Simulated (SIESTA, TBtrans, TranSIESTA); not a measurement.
# Ca(111) with the stacking steps -: electron transport, part 4 of 4

A study of how the conductance of Ca(111) with the stacking steps - changes with the level of theory. The current runs along the third cell vector; the first and last atoms are layers of the leads.

SIESTA 5.4.2, TranSIESTA 5.4.2 and TBtrans 5.4.2; PBE, numerical atomic orbitals (DZP), PseudoDojo norm-conserving files converted to PSML; other levels are named step by step (the session's first sound run).

So far, transmission at the Fermi level: step 4 (T(E) at 0 V, case PBE, DZP) 1.15; step 8 (transmission at zero bias, case basis TZP, energy shift 0.002 Ry) 1.16; step 10 (transmission at zero bias, case basis TZP) 1.16; step 12 (transmission at zero bias, case basis SZP) 1.02.

## 15. The junction at zero bias

This step: PBE, numerical atomic orbitals (DZP), PseudoDojo norm-conserving files converted to PSML; open system by non-equilibrium Green functions (TranSIESTA 5.4.2).

System of this step: Ca(111) with the stacking steps -. The cell holds 14 atoms: 14 Ca. Cell: a = 3.903 Å, b = 3.903 Å, c = 44.618 Å, α = 90.0°, β = 90.0°, γ = 60.0°. Regions: left electrode layer, 3 atoms (3 Ca); scattering region, 8 atoms (8 Ca); right electrode layer, 3 atoms (3 Ca). The structure's axis is c.

Changed here: energy shift 0.002 Ry. The energy shift sets how far the orbitals reach: a smaller one gives longer tails, which matter for tunnelling. The electrode was run again at this level first.

Input file DEV.fdf:

```
SystemLabel DEV
NumberOfAtoms 14
NumberOfSpecies 1
%block ChemicalSpeciesLabel
  1 20 Ca
%endblock ChemicalSpeciesLabel
LatticeConstant 1.0 Ang
%block LatticeVectors
  3.903229 0.000000 0.000000
  1.951615 3.380296 0.000000
  0.000000 0.000000 44.617629
%endblock LatticeVectors
AtomicCoordinatesFormat Ang
%block AtomicCoordinatesAndAtomicSpecies
  0.000000 0.000000 1.593487 1
  1.951615 1.126765 4.780460 1
  3.903229 2.253531 7.967434 1
  0.000000 0.000000 11.154407 1
  1.951615 1.126765 14.341381 1
  3.903229 2.253531 17.528354 1
  1.951615 1.126765 20.715328 1
  3.903229 2.253531 23.902301 1
  0.000000 0.000000 27.089275 1
  1.951615 1.126765 30.276248 1
  3.903229 2.253531 33.463222 1
  0.000000 0.000000 36.650195 1
  1.951615 1.126765 39.837169 1
  3.903229 2.253531 43.024142 1
%endblock AtomicCoordinatesAndAtomicSpecies
XC.Functional GGA
XC.Authors PBE
PAO.BasisSize DZP
PAO.EnergyShift 0.002 Ry
PAO.SplitNorm 0.15
Mesh.Cutoff 300 Ry
ElectronicTemperature 300 K
Spin non-polarized
MaxSCFIterations 200
SCF.MustConverge true
SCF.DM.Tolerance 0.002
SCF.H.Tolerance 0.03 eV
TS.SCF.DM.Tolerance 0.0001
TS.SCF.H.Tolerance 2.205e-04 Ry
SCF.Mixer.Method Pulay
SCF.Mixer.Weight 0.05
SCF.Mixer.History 10
WriteMullikenPop 1
%block kgrid.MonkhorstPack
  8 0 0 0.0
  0 8 0 0.0
  0 0 2 0.0
%endblock kgrid.MonkhorstPack
%block TS.Elecs
  Left
  Right
%endblock TS.Elecs
%block TS.Elec.Left
  HS ELEC.TSHS
  DM-init bulk
  chemical-potential Left
  semi-inf-direction -A3
  electrode-position 1
  bulk true
  Eta 0.0001 eV
  Out-of-core true
  tbt.Out-of-core false
%endblock TS.Elec.Left
%block TS.Elec.Right
  HS ELEC.TSHS
  DM-init bulk
  chemical-potential Right
  semi-inf-direction +A3
  electrode-position end -1
  bulk true
  Eta 0.0001 eV
  Out-of-core true
  tbt.Out-of-core false
%endblock TS.Elec.Right
%block TS.ChemPots
  Left
  Right
%endblock TS.ChemPots
%block TS.ChemPot.Left
  mu V/2
  contour.eq
    begin
      C-Left
      T-Left
    end
%endblock TS.ChemPot.Left
%block TS.Contour.C-Left
  part circle
  from -70.0 eV + V/2 to -10 kT + V/2
  points 40
  method g-legendre
%endblock TS.Contour.C-Left
%block TS.Contour.T-Left
  part tail
  from prev to inf
  points 10
  method g-fermi
%endblock TS.Contour.T-Left
%block TS.ChemPot.Right
  mu -V/2
  contour.eq
    begin
      C-Right
      T-Right
    end
%endblock TS.ChemPot.Right
%block TS.Contour.C-Right
  part circle
  from -70.0 eV - V/2 to -10 kT - V/2
  points 40
  method g-legendre
%endblock TS.Contour.C-Right
%block TS.Contour.T-Right
  part tail
  from prev to inf
  points 10
  method g-fermi
%endblock TS.Contour.T-Right
TS.Elecs.Neglect.Principal true
TS.Contours.Eq.Pole 2.5 eV
%block TS.Contours.nEq
  neq
%endblock TS.Contours.nEq
%block TS.Contour.nEq.neq
  part line
  from -|V|/2 - 5 kT to |V|/2 + 5 kT
  delta 0.02 eV
  method mid-rule
%endblock TS.Contour.nEq.neq
Diag.ParallelOverK true
SaveElectrostaticPotential true
DM.UseSaveDM true
SolutionMethod transiesta
TS.Voltage 0 eV
TS.SCF.dQ.Converge false
TS.Contours.nEq.Eta 0.005 eV
```

Command:

```
$ OMP_NUM_THREADS=1 mpirun -n 4 siesta DEV.fdf > dzp.v0.scf0.out
```

The log of the run:

```text
[set-up: chosen lines alone; mixer, timer, moment and ruler lines and repeats of a warning are left out throughout]
                           *  WELCOME TO SIESTA  *
reinit: Reading from file DEV.fdf
reinit: System Label: DEV
Semicore shell(s) with  8 electrons included in the valence for Ca
# WARNING: This information might be incomplete!
siesta: System type = bulk
initatomlists: Number of atoms, orbitals, and projectors:     14   126   252
redata: Spin configuration                          = none
redata: Mesh Cutoff                                 =   300.0000 Ry
redata: Max. number of SCF Iter                     =      200
Total number of electrons:   140.000000
siesta: k-grid: Number of k-points = 77
Electrode: Left has very few k-points in the semi-infinite direction, at least 20 is recommended.
ts: Voltage                                         =    0.0000 Volts
ts: Electronic temperature                          =  300.000000 K
ts: Solution method                                 =    BTD
ts:           >> Electrodes <<
ts: >> Left
ts:   Semi-infinite direction for electrode         = negative wrt. E3
ts:   Chemical shift                                =    0.000000 eV
ts:   Electronic temperature                        =  300.000000 K
ts:   Bulk H, S in electrode region                 =    T
ts: >> Right
ts:   Semi-infinite direction for electrode         = positive wrt. E3
ts:   Chemical shift                                =    0.000000 eV
ts:   Electronic temperature                        =  300.000000 K
ts:   Bulk H, S in electrode region                 =    T
ts:            >> Residual contour <<
ts:    Number of poles                              =   16
ts:          >> Equilibrium contour <<
 Left principal cell is perfect!
 Right principal cell is perfect!
Attempting to read DM, EDM from TSDE file... Failed...
Attempting to read DM from file... Failed...
transiesta: Initialization run using siesta
InitMesh: MESH = 36 x 36 x 480 = 622080
InitMesh: Mesh cutoff (required, used) =   300.000   313.471 Ry
[...]
iscf     Eharris(eV)        E_KS(eV)     FreeEng(eV)     dDmax    Ef(eV) dHmax(eV)
   scf:    1   -14677.148043   -14734.494024   -14734.512553  2.428523 -3.721347  1.689282
   scf:    2   -14734.539094   -14734.518743   -14734.537242  0.036056 -3.743646  1.485854
   scf:    3   -14734.335968   -14734.476144   -14734.494594  0.089326 -3.742624  5.203443
   scf:    4   -14734.838926   -14734.673177   -14734.691190  0.269400 -3.962415  3.006822
   scf:    5   -14734.725692   -14734.712931   -14734.730842  0.086678 -4.029778  0.393378
   scf:    6   -14734.713690   -14734.713510   -14734.731405  0.015257 -4.041626  0.137934
   scf:    7   -14734.713595   -14734.713568   -14734.731469  0.004016 -4.044244  0.124097
   scf:    8   -14734.713583   -14734.713591   -14734.731493  0.001879 -4.044433  0.133572
   scf:    9   -14734.713577   -14734.713632   -14734.731548  0.005405 -4.065089  0.054392
   scf:   10   -14734.712675   -14734.713325   -14734.731283  0.020189 -4.061234  0.215688
   scf:   11   -14734.713726   -14734.713684   -14734.731612  0.016184 -4.067728  0.051523
   scf:   12   -14734.713700   -14734.713698   -14734.731633  0.003227 -4.066883  0.000821
   scf:   13   -14734.713699   -14734.713699   -14734.731633  0.000083 -4.066620  0.000945
SCF Convergence by DM+H criterion
max |DM_out - DM_in|         :     0.0000826218
max |H_out - H_in|      (eV) :     0.0009451801
SCF cycle converged after 13 iterations
[...]
*  WELCOME TO TRANSIESTA  *
[...]
transiesta: Initializing bulk DM in electrodes.
[...]
transiesta: Charge distribution, target =    140.00000
Total charge                  [Q]  :    139.99124
Device                        [D]  :     80.16402
Left                          [E1] :    30.15548
Left                 / device [C1] :    -0.16289
Right                         [E2] :    30.15548
Right                / device [C2] :    -0.16538
Other                         [O]  :     -0.15548
Excess charge                [dQ]  : -8.76441E-03
ts-q:         D        E1        C1        E2        C2         dQ
ts-q:    80.146    30.155    -0.191    30.155    -0.181 -0.701E-01
[...]
iscf     Eharris(eV)        E_KS(eV)     FreeEng(eV)     dDmax    Ef(eV) dHmax(eV)
ts-scf:    1   -17402.192883   -17402.727096   -17402.727096  0.034892 -4.066620  0.892468
ts-q:    80.147    30.155     0.176    30.155     0.076  0.554E+00
ts-scf:    2   -17410.104226   -17407.246276   -17407.246276  0.331496 -4.066620  8.245117
ts-q:    80.200    30.155    -0.030    30.155     0.024  0.350E+00
ts-scf:    3   -17404.202648   -17405.941965   -17405.941965  0.182195 -4.066620  4.961176
ts-q:    80.237    30.155    -0.065    30.155    -0.322  0.483E-02
ts-scf:    4   -17397.122605   -17402.151904   -17402.151904  0.319700 -4.066620  7.556559
ts-q:    80.160    30.155    -0.157    30.155    -0.155  0.310E-02
ts-scf:    5   -17403.662673   -17403.313137   -17403.313137  0.156336 -4.066620  0.077217
ts-q:    80.160    30.155    -0.159    30.155    -0.157 -0.991E-03
ts-scf:    6   -17403.244269   -17403.279295   -17403.279295  0.002107 -4.066620  0.062604
ts-q:    80.160    30.155    -0.157    30.155    -0.158 -0.318E-03
ts-scf:    7   -17403.297468   -17403.288313   -17403.288313  0.001510 -4.066620  0.013853
ts-q:    80.159    30.155    -0.157    30.155    -0.157  0.428E-03
ts-scf:    8   -17403.311042   -17403.299579   -17403.299579  0.000679 -4.066620  0.018535
ts-q:    80.160    30.155    -0.157    30.155    -0.159 -0.925E-03
ts-scf:    9   -17403.287982   -17403.293996   -17403.293996  0.001861 -4.066620  0.047901
ts-q:    80.159    30.155    -0.156    30.155    -0.157  0.110E-02
ts-scf:   10   -17403.340768   -17403.317118   -17403.317118  0.001666 -4.066620  0.011983
ts-q:    80.160    30.155    -0.158    30.155    -0.159 -0.163E-02
ts-scf:   11   -17403.270034   -17403.293973   -17403.293973  0.001847 -4.066620  0.024560
ts-q:    80.159    30.155    -0.157    30.155    -0.158  0.264E-03
ts-scf:   12   -17403.333168   -17403.313315   -17403.313315  0.001220 -4.066620  0.001366
ts-q:    80.159    30.155    -0.157    30.155    -0.157  0.335E-03
ts-scf:   13   -17403.310720   -17403.312008   -17403.312008  0.000200 -4.066620  0.003229
ts-q:    80.159    30.155    -0.157    30.155    -0.158  0.191E-03
ts-scf:   14   -17403.308959   -17403.310504   -17403.310504  0.000106 -4.066620  0.000333
ts-q:    80.159    30.155    -0.157    30.155    -0.158  0.184E-03
ts-scf:   15   -17403.309974   -17403.310240   -17403.310240  0.000031 -4.066620  0.000371
SCF Convergence by DM+H criterion
max |DM_out - DM_in|         :     0.0000312470
max |H_out - H_in|      (eV) :     0.0003708470
     Q(TS) - Q(dev)          :     0.0001838041
SCF cycle converged after 15 iterations
[...]
siesta: E_KS(eV) =           -14734.7163
[...]
Max    0.049294    constrained
[...]
Max    0.011237    constrained
[...]
transiesta: Charge distribution, target =    140.00000
Total charge                  [Q]  :    140.00018
Device                        [D]  :     80.15913
Left                          [E1] :    30.15548
Left                 / device [C1] :    -0.15687
Right                         [E2] :    30.15548
Right                / device [C2] :    -0.15755
Other                         [O]  :     -0.15548
Excess charge                [dQ]  :  1.83804E-04
[...]
siesta: Final energy (eV):
siesta:  Band Struct. =   -3908.073187
siesta:       Kinetic =    4946.658924
siesta:       Hartree =    3651.488319
siesta:         Edftu =       0.000000
siesta:       Eso     =       0.000000
siesta:    Ext. field =       0.000000
siesta:         Exch. =   -2574.846175
siesta:         Corr. =    -187.193118
siesta:     Bulk bias =       0.000000
siesta:   Exch.-corr. =   -2762.039293
siesta:  Ion-electron =  -13556.963332
siesta:       Ion-ion =   -7013.860909
siesta:       Ekinion =       0.000000
siesta: D3 dispersion =       0.000000
siesta:         Total =  -14734.716292
ts:         E-dN  =       0.000000
ts:     Band Stru =   -2226.287733
ts:       Kinetic =    2827.893757
ts:      Ion-elec =  -14106.792113
ts:         Total =  -17403.310240
siesta:         Fermi =      -4.066620
siesta: Atomic forces (eV/Ang):
siesta:      1   -0.000000   -0.000000   -0.000021
siesta:      2   -0.000000    0.000000    0.025855
siesta:      3   -0.000000   -0.000000    0.046511
siesta:      4   -0.000000   -0.000000   -0.007114
siesta:      5    0.000000    0.000001    0.007494
siesta:      6    0.000003    0.000002    0.011237
siesta:      7   -0.000003   -0.000001   -0.011035
siesta:      8   -0.000000   -0.000000   -0.007251
siesta:      9    0.000000    0.000000   -0.000808
siesta:     10   -0.000000    0.000000    0.001750
siesta:     11   -0.000000   -0.000000    0.011086
siesta:     12    0.000001    0.000001   -0.049294
siesta:     13   -0.000000    0.000000   -0.028788
siesta:     14    0.000000   -0.000000    0.000414
siesta: ----------------------------------------
siesta:    Tot    0.000000    0.000000    0.000038
[...]
WARNING: BASIS_ENTHALPY and BASIS_HARRIS_ENTHALPY files are deprecated. They will be removed in future releases.
[...]
Mulliken Atomic Populations:
Atom #   charge [q] valence [e]  Species
     1     0.000010    9.999990  Ca
     2    -0.000599   10.000599  Ca
     3     0.001287    9.998713  Ca
     4     0.006990    9.993010  Ca
     5    -0.011346   10.011346  Ca
     6     0.003506    9.996494  Ca
     7     0.003573    9.996427  Ca
     8    -0.010899   10.010899  Ca
     9     0.007672    9.992328  Ca
    10    -0.000027   10.000027  Ca
    11    -0.001384   10.001384  Ca
    12     0.001779    9.998221  Ca
    13    -0.000755   10.000755  Ca
    14     0.000011    9.999989  Ca
--------------------
 Total    -0.000184
[...]
Job completed
Job completed
```

Run time: 33 s. Hardware: 4 MPI ranks of Arm Neoverse V2, shared host; peak memory 0.97 GiB.

The run finished with changed settings (shift = 0.002); it serves as a test.

Side by side:

| quantity | this run | sound run | difference |
| --- | --- | --- | --- |
| excess charge of the open region (e) | 1.840e-4 | 5.910e-4 | -4.1e-4 |

## 16. T(E) at 0 V (run 2)

This step: PBE, numerical atomic orbitals (DZP), PseudoDojo norm-conserving files converted to PSML; open system by non-equilibrium Green functions (TBtrans 5.4.2).

Input file TBT.fdf:

```
TS.Voltage 0 eV
%block TBT.k
  14 0 0 0.0
  0 14 0 0.0
  0 0 1 0.0
%endblock TBT.k
%block TBT.Contour.line
  from -1.02 eV to 1.02 eV
  delta 0.04 eV
  method mid-rule
%endblock TBT.Contour.line
TBT.T.Bulk true
TBT.DOS.Gf true
TBT.T.Eig 0
TBT.Elecs.Eta 0.0001 eV
%include DEV.fdf
```

Command:

```
$ OMP_NUM_THREADS=1 mpirun -n 4 tbtrans TBT.fdf > dzp.v0.tbt0.out
```

The log of the run:

```text
[set-up: chosen lines alone; mixer, timer, moment and ruler lines and repeats of a warning are left out throughout]
                           *  WELCOME TO TBtrans  *
reinit: Reading from file TBT.fdf
reinit: System Label: DEV
tbt: Number of transport k-points = 100
tbt: Electronic temperature (reference)             =  300.0000 K
tbt: No applied bias
tbt:           >> Electrodes <<
tbt: >> Left
tbt:   Chemical shift                               =    0.000000 eV
tbt:   Electronic temperature                       =  300.000000 K
tbt:   Electrode self-energy imaginary Eta          =  0.1000E-03 eV
tbt: >> Right
tbt:   Chemical shift                               =    0.000000 eV
tbt:   Electronic temperature                       =  300.000000 K
tbt:   Electrode self-energy imaginary Eta          =  0.1000E-03 eV
ts:              >> TBtrans contour <<
 Left principal cell is perfect!
 Right principal cell is perfect!
Region (8): [A]-device
  [ 4 -- 11 ]
  [ 1 -- 3 ]
  [ 4 -- 6 ]
  [ 12 -- 14 ]
  [ 9 -- 11 ]
Region (4): [TRI] device region
tbt: [memory] sum of electrode and sparse: 1.683 MB
tbt: Estimated file size of DEV.TBT.nc: 2.517 MB
[...]
Currents (ensure entire Fermi function window):
Left -> Right, V [V] / I [A]:  0.00000     V /  0.00000     A
Left -> Right, V [V] / P [W]:  0.00000     V /  0.00000     W
```

Run time: 5.6 s. Hardware: 4 MPI ranks; peak memory 0.2 GiB.

The run finished with changed settings (shift = 0.002); it serves as a test.

Side by side:

| quantity | this run | sound run | difference |
| --- | --- | --- | --- |
| transmission at the Fermi level | 1.1012 | 1.1460 | -0.0448 |
| open channels of the lead | 1.1981 | 1.1984 | -2.6e-4 |
| conductance (G₀) | 1.0752 | 1.1519 | -0.0766 |
| conductance per area (S/m²) | 6.314e14 | 6.764e14 | -4.5e13 |

One result that differs is the conductance per area, 6.3e14 S/m² against 6.8e14 S/m².

## 17. Summary of results

* conductance, PBE, DZP: 1.15 G₀
* conductance, basis TZP, energy shift 0.002 Ry: 1.15 G₀
* conductance, basis TZP: 1.16 G₀
* conductance, basis SZP: 1.05 G₀

The conductance is 1.15 G0 by PBE, DZP and spans 1.05 (basis SZP) to 1.16 G0 (basis TZP) over the 4 levels of the ladder counted here; side tests aren't counted. So the choice moves it by 11 %; the share of each level's own lead channels that is reflected runs from 3.0 to 10 %. In the case PBE, DZP the junction passes 96 % of what the lead's channels allow, close to ballistic. Among rungs that give a conductance the cost spans 1.4 to 3.4 core-minutes on shared hosts, where costs within about 30 % count as alike and the number of cycles enters too; among the ladder's rungs the cheapest within 10 % of the conductance by PBE, DZP is basis SZP or PBE, DZP, a match at the Fermi level that need not hold over the whole curve. The geometry stands as built, unrelaxed. The transverse mesh and the energy step were not refined, so the conductance is not shown to be converged. TranSIESTA warns that the electrodes have fewer than the 20 k-points along the current that it recommends. Of the session's 19 records, 4 are not shown: repeated electrode runs and relaxations, cycles of the same form as earlier ones, some side tests of settings, or summaries that rest on unsound runs.

[Logs are printed without paths, hosts, clocks, repeated set-up lines and the standing remarks that a program may print on its own settings, such as how far it seeks lower states.]

[Hosts, paths, dates, database ids (printed as entryN), source tags and the programs' standing remarks are cut or masked in the printed files.]

[The hand estimate by Mott's formula is printed only where it lies within 25 % of the full integral.]
